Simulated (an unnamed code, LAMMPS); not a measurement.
# Aqueous Ca2+ and TFSI-, 2.6 mol of salt per kg of water at 280 K (188 atoms): cheaper and dearer calculations compared, part 4 of 4

Aim: see how far forces, energy, pressure and gap of aqueous Ca2+ and TFSI-, 2.6 mol of salt per kg of water at 280 K (188 atoms) move when the settings change, and what each change costs. A setting counts as converged where the r.m.s. difference of forces stays under 1 % of the r.m.s. force.

unnamed code; Kohn-Sham DFT, PBE+D4, PAW (set soft_2), plane waves.

The cell: 4 N, 8 S, 58 O, 8 C, 24 F, 84 H and 2 Ca. The network of contacts between molecules at the start is that of the classical potential that made the cell. The density was typed from a rule of thumb and may lie off the real one at this temperature. Sampling is at Γ alone, for a cell whose shortest periodic width is 13 Å.

So far. Step 9 (Support functions medium): Forces differ from the reference by 10 meV/Å r.m.s., 1.2 % of their size, over a tolerance of 1 %; the energy by -6.1 meV/atom and the pressure by -0.056 GPa. It took 1.7 min and 18 cycles; the reference's time can't be set against it, since the two runs asked for unlike analyses. Step 10 (Other settings): Forces differ from the reference by 2.4 meV/Å r.m.s., 0.29 % of their size, well within a tolerance of 1 %; the energy by -2.8 meV/atom.

### 11. Cost against change

Each row is set against the plane-wave reference (Kohn-Sham DFT, PBE+D4, PAW (set soft_2), plane waves; r.m.s. force component 0.839 eV/Å). Energies are set beside the reference only for runs with its functional, potentials and electron count. The program adds a Pulay correction for the finite basis to its stress, so pressure follows the cutoff otherwise than in a code without one. Times are for 8 threads of Intel Xeon Platinum 8488C (Sapphire Rapids), shared host. The reference's time includes ELF and grids, which some other runs skip.

```
                                                                                               run  Δ force, r.m.s. (meV/Å)  share of r.m.s. force (%)  Δ energy (meV/atom)  Δ pressure (GPa)  Δ gap (eV)  cycles     time  host memory (GiB)
                                                                                         reference                        -                          -                    -                 -           -      11     24 s                3.5
                                                                                functional BLYP+D4                     83.0                       9.90                    -             0.508      0.0281      18     40 s                3.5
                                                                                     cutoff 250 eV                      246                       29.3                 1039             0.208     -0.0463      10     11 s                1.9
                                                                      own harder PAW set (1050 eV)                     12.2                       1.46                    -           -0.0294      0.0054      18    2 min                 13
                                                                                     cutoff 300 eV                     73.6                       8.78                  253            0.0557      -0.015      10     14 s                2.3
                                                     charge -1 (smearing 0.025 eV, spin polarised)                      182                       21.7                    -                 -           -      26     48 s                5.8
                                                                          support functions medium                     10.3                       1.22                -6.15           -0.0555     -7.0e-4      18  1.7 min                4.7
basis.ecutwfc = "450 eV", scf.occupations.method = "fermi_dirac" and scf.occupations.width = 0.005                     2.39                      0.285                -2.77            -0.012      9.0e-4      11     21 s                3.7
```

### 12. The reference in detail

With the settings judged, the reference run is read for its physics.

Neighbours are counted within 1.21 Å (H-O), 1.93 Å (O-S), 3.08 Å (O-Ca), 1.62 Å (F-C), 2.21 Å (C-S), 2.02 Å (S-N).

Length of the force by element and coordination:

```
element  coordination  atoms  mean length of the force (eV/Å)  spread  least  most
      C           all      8                             3.14   0.844   1.63  4.36
     Ca           all      2                            0.876   0.303  0.573  1.18
      F           all     24                             1.34   0.534  0.532  2.64
      H           all     84                             1.07   0.355  0.259  1.83
      N           all      4                             1.18   0.540  0.265  1.59
      O           all     58                            0.986   0.543  0.214  3.09
      O             1     12                             1.53   0.516  0.951  2.98
      O             2     34                            0.892   0.506  0.214  3.09
      O             3     12                            0.709   0.192  0.368  1.05
      S           all      8                             2.82    1.14   1.19  4.35
```

Löwdin charges by element and coordination (they lack the spilled electrons, 0.051 e an atom on average):

```
element  coordination  atoms  mean charge (e)  spread   least    most
      C           all      8            0.665  0.0123   0.637   0.681
     Ca           all      2             1.72  0.0028    1.72    1.73
      F           all     24           -0.204  0.0161  -0.237  -0.176
      H           all     84            0.389  0.0103   0.368   0.415
      N           all      4           -0.804  0.0242  -0.841  -0.774
      O           all     58           -0.709  0.0332  -0.791  -0.648
      O             1     12           -0.694  0.0169  -0.729  -0.664
      O             2     34           -0.699  0.0299  -0.761  -0.648
      O             3     12           -0.750  0.0177  -0.791  -0.716
      S           all      8             2.16  0.0231    2.12    2.19
```

Density of states as counts of states in windows of 1 eV (from the Fermi level), total and the larger projections:

```
from (eV)  to (eV)  total   F p   H s
      -10       -9   35.4  19.4   0.7
       -9       -8   25.9   1.7   4.4
       -8       -7   51.2   3.7  11.3
       -7       -6   62.4  23.6   7.3
       -6       -5   49.5  32.5   1.2
       -5       -4   64.1  27.1   2.4
       -4       -3   63.3   2.9   2.0
       -3       -2   60.0   2.0   0.7
       -2       -1   61.0   0.2   0.3
       -1        0   17.6   0.0   0.1
        0        1    1.5   0.0   0.0
        1        3    0.0   0.0   0.0
        3        4    7.8   0.5   0.9
        4        5   29.3   2.2   2.9
```

With fixed occupations the program's Fermi level is the highest filled level; weight inside the gap is the broadening of levels at its edges.

Between -26 and -10 eV lie 203 more states.

Not all projections were asked for or kept, so they needn't add up to the total.

The levels nearest the highest filled one (over half full), pooled over k-points and spins:

```
level less the highest filled one (eV)  occupation
                                -0.712           2
                                -0.631           2
                                -0.509           2
                                -0.343           2
                                -0.278           2
                                     0           2
                                  3.26           0
                                  3.38           0
                                  3.75           0
                                  3.95           0
                                  3.99           0
                                  4.08           0
```

ELF in the ab plane at fractional z = 0.015, with atoms of N and S and O and F and C and H within 0.2 Å of it. It is the smooth field of the valence electrons, not physical close to the nuclei.

Ten even steps from '0' (0.00) to '9' (0.92), each cell a mean:
```
003789861058886200588567657636862000
000133210013431000379885214788620000
000001321100000000013431124654542200
000015766520000000000025777612776530
000014678721000000010059857755777630
000025788413331000000038888632355410
000014653113454100012102564200011000
000000000001332003789851012211000000
000000000000100027987983179865410000
000000000000000026876883179987630000
000022321000000002588741036788730000
000024663000000000123200013565300000
000016994000000000000000000100000000
000002541000000000111000000000145200
000000000000000000000000000001245300
000000000000000000000000000002332100
000356531000001100000233200001342100
003899985000000000014788610343110000
104998885101443100027988723788610123
512787874113676410025777746767821578
820257876665663100001235546678603789
510135557883341000000016997211002687
003777763246763000134346885345410122
016986862058887200478777557779971000
```
Columns run along a (12.9 Å), rows up along b (12.9 Å). Atoms in or near the plane, at fractional coordinates: N at (0.79, 0.98), S at (0.79, 0.86), O at (0.59, 0.97), F at (0.79, 0.19), C at (0.32, 0.10), H at (0.73, 0.62), O at (0.56, 0.62).

Electrostatic potential energy in the ab plane at fractional z = 0.015, with atoms of N and S and O and F and C and H within 0.2 Å of it. With pseudopotentials it is smooth inside the atoms' cores, unlike the true potential.

Ten even steps from '0' (-42 eV) to '9' (7 eV), each cell a mean:
```
999854799997579999971003445100599999
999999999999999999985347887423689999
999998899999999999999999986100378999
999998889999999998888999753010168999
999999877999999998778896101322578999
999999988988999998888897325888899999
999999999999999999999999999999999999
999999999999999999987899999999999999
999999999999999999720389962689999999
999999999999999999710389974679999999
999999999999999999976899999999999999
999999889999999999988999999999999999
999998438999999999999999999999999999
999999879999999999999999999999999999
999999999999999999999999999999999999
999999999999999999999999999999999999
999999999999999999999999999999899999
999998899999999999999877899988899999
999841279999999999999500578422799999
999841267887668999999732113000599877
899874114652247899999985001546899733
999874113620037899999987546889999988
999842467762158999999875346889999999
999600278882028999996332004424899999
```
Columns run along a (12.9 Å; values clipped at the 3rd and 97th percentile), rows up along b (12.9 Å). Atoms in or near the plane, at fractional coordinates: N at (0.79, 0.98), S at (0.79, 0.86), O at (0.59, 0.97), F at (0.79, 0.19), C at (0.32, 0.10), H at (0.73, 0.62), O at (0.56, 0.62).

Mean Löwdin charges: C +0.66, Ca +1.72, F -0.20, H +0.39, N -0.80, O -0.71 e (they miss 1.3 % of the electrons, so they add up to more than the cell's charge).

### 13. Distances and neighbours

Bonds and neighbours are counted at the geometry of the runs.

Density 1.51 g/cm³, 11.43 Å³ an atom.

Pair distribution functions g(r), in bins of 0.2 Å:

```
r (Å)  total   H-H   H-O   H-F   H-C   H-S   H-N
 0.90   2.08  0.00  7.55  0.00  0.00  0.00  0.00
 1.10   1.98  0.00  7.20  0.00  0.00  0.00  0.00
 1.30   0.57  0.00  0.00  0.00  0.00  0.00  0.00
 1.50   0.53  0.00  0.08  0.00  0.00  0.00  0.00
 1.70   1.46  3.85  2.17  0.16  0.00  0.00  0.00
 1.90   0.52  0.64  0.94  0.35  0.00  0.00  0.00
 2.10   0.47  0.85  0.47  0.09  0.00  0.00  0.00
 2.30   0.55  1.75  0.23  0.16  0.00  0.00  0.00
 2.50   0.75  1.31  0.30  0.34  0.00  0.41  0.00
 2.70   1.18  1.11  0.38  0.79  0.00  1.01  0.00
 2.90   0.93  0.66  0.98  0.60  0.32  0.76  0.86
 3.10   1.11  0.96  1.61  0.48  0.27  1.08  0.78
 3.30   1.11  1.15  1.56  0.66  0.59  0.24  0.68
 3.50   1.01  0.96  1.23  0.97  0.93  0.84  1.06
 3.70   1.12  1.27  1.26  0.87  0.93  0.65  1.30
 3.90   1.15  1.33  1.27  0.97  1.17  0.82  1.16
 4.10   0.96  1.25  0.99  0.64  1.44  1.22  2.14
 4.30   0.98  1.11  0.87  1.01  1.10  1.03  1.53
 4.50   0.98  0.87  0.85  0.96  1.14  1.38  0.51
 4.70   0.96  1.08  0.82  1.09  1.03  0.98  0.58
 4.90   1.02  0.92  1.02  1.11  1.22  1.39  0.63
 5.10   0.99  0.89  1.02  0.90  0.74  1.11  0.48
 5.30   1.02  0.82  1.14  1.14  0.95  0.92  1.45
 5.50   0.99  0.93  1.01  0.95  1.51  1.09  1.69
 5.70   0.98  0.90  0.98  1.21  0.86  0.91  1.09
 5.90   1.00  0.93  0.83  1.17  1.31  1.31  0.87
 6.10   0.94  0.95  0.87  1.18  0.89  0.78  0.83
 6.30   0.99  1.00  0.94  1.33  1.16  1.22  1.15
```

Bonds by pair of elements; cutoffs follow the first minimum of g(r), held within bounds set by covalent radii, and pairs that aren't listed don't count as bonded:

```
pair A-B  cutoff (Å)  bonds  mean length (Å)  spread (Å)  shortest (Å)  B about A  A about B
     H-O        1.21     84                1           0             1          1       1.45
     O-S        1.93     16             1.47       0.021          1.43      0.276          2
    O-Ca        3.08     16             2.54       0.095          2.35      0.276          8
     F-C        1.62     24             1.36       0.026          1.32          1          3
     C-S        2.21      8             1.86       0.043          1.79          1          1
     S-N        2.02      8             1.58       0.021          1.55          1          2
```

How many atoms have how many bonded neighbours:

```
element  mean   1   2   3  4  8
      C     4   0   0   0  8  0
     Ca     8   0   0   0  0  2
      F     1  24   0   0  0  0
      H     1  84   0   0  0  0
      N     2   0   4   0  0  0
      O     2  12  34  12  0  0
      S     4   0   0   0  8  0
```

Bond angles (no mean is given where the spread exceeds 20°):

```
 angle  count  mean (°)  spread (°)
O-Ca-O     56         -           -
 H-O-H     42       110           0
 F-C-F     24       106         2.5
 F-C-S     24       113         3.2
Ca-O-H     24       124         8.2
```

Hydrogen bonds between water molecules (O–O under 3.5 Å, H–O···O angle under 30°):

```
hydrogen bonds to other water  molecules
                            0          1
                            1         13
                            2          8
                            3         11
                            4          9
```

First shells of the ions:

```
ion  count                 shell  mean number
 Ca      2  water O within 3.2 A            6
```

Bond length by coordination (bonds to H left out):

```
element  coordination  atoms  mean bond length (Å)
      O             1     12                  1.46
      O             2      4                  1.97
      O             3     12                  2.56
```

With the cutoffs above, all C atoms have 4, all Ca atoms have 8, all F atoms have 1 and all H atoms have 1 bonded neighbour. The 42 water molecules hold 2.33 hydrogen bonds each to other water on average, with a mean O–O distance of 2.85 Å. Ion shells in this frame: Ca 6.0 (water O within 3.2 Å).

Local excerpt of 13 atoms (numbers count through the whole input) about C27, which bears the longest force; x, y, z are measured from there.

```
atom      x      y      z  distance (Å)  bonds  Löwdin charge (e)     Fx     Fy  Fz (eV/Å)
 C27   0.00   0.00   0.00          0.00      4               0.67   1.84   3.03       2.53
 F30   1.07   0.61  -0.49          1.33      1              -0.19   0.52  -0.39      -1.90
 F28  -0.87   1.01   0.21          1.35      1              -0.21  -0.78  -0.56       0.01
 F29   0.45  -0.36   1.23          1.36      1              -0.23  -0.81  -1.38       0.36
 S24  -0.68  -1.32  -0.99          1.79      4               2.19  -0.14  -1.32      -0.71
 N16  -1.52  -0.36  -1.92          2.47      2              -0.84  -0.18  -0.02       0.19
 O25  -1.35  -2.26  -0.09          2.63      1              -0.71  -0.26   0.91       0.12
 O26   0.33  -1.98  -1.79          2.69      1              -0.71   1.26  -0.27       0.22
H161   2.06   1.70   1.56          3.10      1               0.39   1.33   0.24      -0.50
 F22  -3.43  -0.16   0.04          3.43      1              -0.20  -0.03  -0.09      -1.24
O160   2.90   1.72   1.02          3.52      2              -0.73   0.20  -0.03       0.51
 H69   1.02   1.03  -3.25          3.56      1               0.38  -0.04   0.32      -0.46
H117   1.13  -1.31  -3.18          3.62      1               0.38  -0.20   0.93      -0.85
```

The column of bonds counts only the pairs H-O within 1.21 Å, O-S within 1.93 Å, O-Ca within 3.08 Å, F-C within 1.62 Å, C-S within 2.21 Å, S-N within 2.02 Å; other neighbours, such as metal atoms beside each other in a compound, aren't counted, and periodic images can show an atom twice.

### 14. Results

```
free energy per atom                             : -361.8917 eV/atom
pressure                                         : -1.135 GPa
r.m.s. force component                           : 0.8389 eV/Å
gap (highest filled to lowest empty level) : 3.264 eV
wall time of the 8 DFT runs                      : 6.3 min
```

No finished run tests a higher cutoff or a denser k-mesh on its own, so convergence there is open. Of the numerical variants, basis.ecutwfc = "450 eV", scf.occupations.method = "fermi_dirac" and scf.occupations.width = 0.005 (0.29 %) stays within 1 % of the reference; support functions medium (1.2 %), cutoff 300 eV (8.8 %) and cutoff 250 eV (29 %) lie over 1 %. Among the changes of functional, dispersion, potentials or spin set against this reference, functional BLYP+D4 moves the forces most, by 83 meV/Å r.m.s. (9.9 %). At 188 atoms the run with support functions medium takes roughly 4.2 times the time of plane waves (whose run also made extra analyses, so the like-for-like ratio is larger), in 18 SCF cycles against 11. In energy the support functions at preset levels lie below plane waves at 420 eV. Their grid holds more waves than that cutoff, so part of the difference is likely the reference's own basis error.

In the run with charge -1 (smearing 0.025 eV, spin polarised): the moment of 0.71 μB falls short of a whole electron because smearing spreads the odd electron over both spins. In the reference run: between filled and empty levels lie 3.26 eV (at Γ alone); a semilocal functional tends to put such gaps too low. In a disordered cell it changes from sample to sample and from frame to frame. With the cutoffs above, all C atoms have 4, all Ca atoms have 8, all F atoms have 1 and all H atoms have 1 bonded neighbour. The 42 water molecules hold 2.33 hydrogen bonds each to other water on average, with a mean O–O distance of 2.85 Å.

What to keep in mind: In the spin-polarised runs the search for a state of lower energy was switched off. The force components of 0.84 eV/Å r.m.s. come partly from thermal motion and partly from the difference between the classical potential and DFT, above all in bond lengths inside molecules. The pressure of a single frame lacks the kinetic term. Charged cells carry a uniform neutralising background, with no correction for images.

[Logs are printed without paths, hosts, clocks, repeated set-up lines and the standing remarks that a program may print on its own settings, such as how far it seeks lower states.]

[Hosts, paths, dates, database ids (printed as entryN), source tags and the programs' standing remarks are cut or masked in the printed files.]
